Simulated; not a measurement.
Entries from a set of simulations; values are calculated unless marked as measured.

**I(V) of Ru(0001) / 4.5 Å / 1 layer Re(0001) / 4.5 Å / Ru(0001)**

The cell holds 25 atoms: 24 Ru and 1 Re. Cell: a = 2.706 Å, b = 2.706 Å, c = 70.101 Å, α = 90.0°, β = 90.0°, γ = 120.0°. It derives from Ru and Re. Regions: left lead, 12 atoms (12 Ru); right lead, 12 atoms (12 Ru); film, 1 atom (1 Re). Vacuum lies along c.

- method: plane-wave DFT, PBE, PAW files; density and current solved under bias between two reservoirs (Landauer), atoms on ideal sites; PAW set soft_1
- program: unnamed code
- settings of one run: cutoff 420 eV, 8×8×1 k-mesh, Fermi-Dirac occupations, smearing width 0.1 eV, lead face Ru(0001), film Re(0001), film layers 1, gap left 4.5 Å, gap right 4.5 Å, PAW set soft 1
- cost: 2 runs, 25 min in all on 4 threads of Arm Neoverse V1, shared host (the runs of this entry)
- notes: The program’s warnings: xc potential rough in thin density. On every other k-point the current without the probe differs by up to 34 % (at 0.5 V), so the mesh isn’t converged. Spin-orbit coupling is left out, which matters for Re.
- conductance at 0 V, with the probe: 1.1e14 S/m²
- current density at 0.5 V, with the probe: 5.42e13 A/m²
- voltage drop at 0.5 V, with the probe: 0.436 V

With the voltage probe the junction passes 5.4e13 A/m² at 0.5 V and has a conductance of 1.1e14 S/m² at 0 V. With 0.091 G0 per surface cell the junction lies between tunnelling and contact.

[Hosts, paths, dates, database ids (printed as entryN), source tags and the programs' standing remarks are cut or masked in the printed files.]
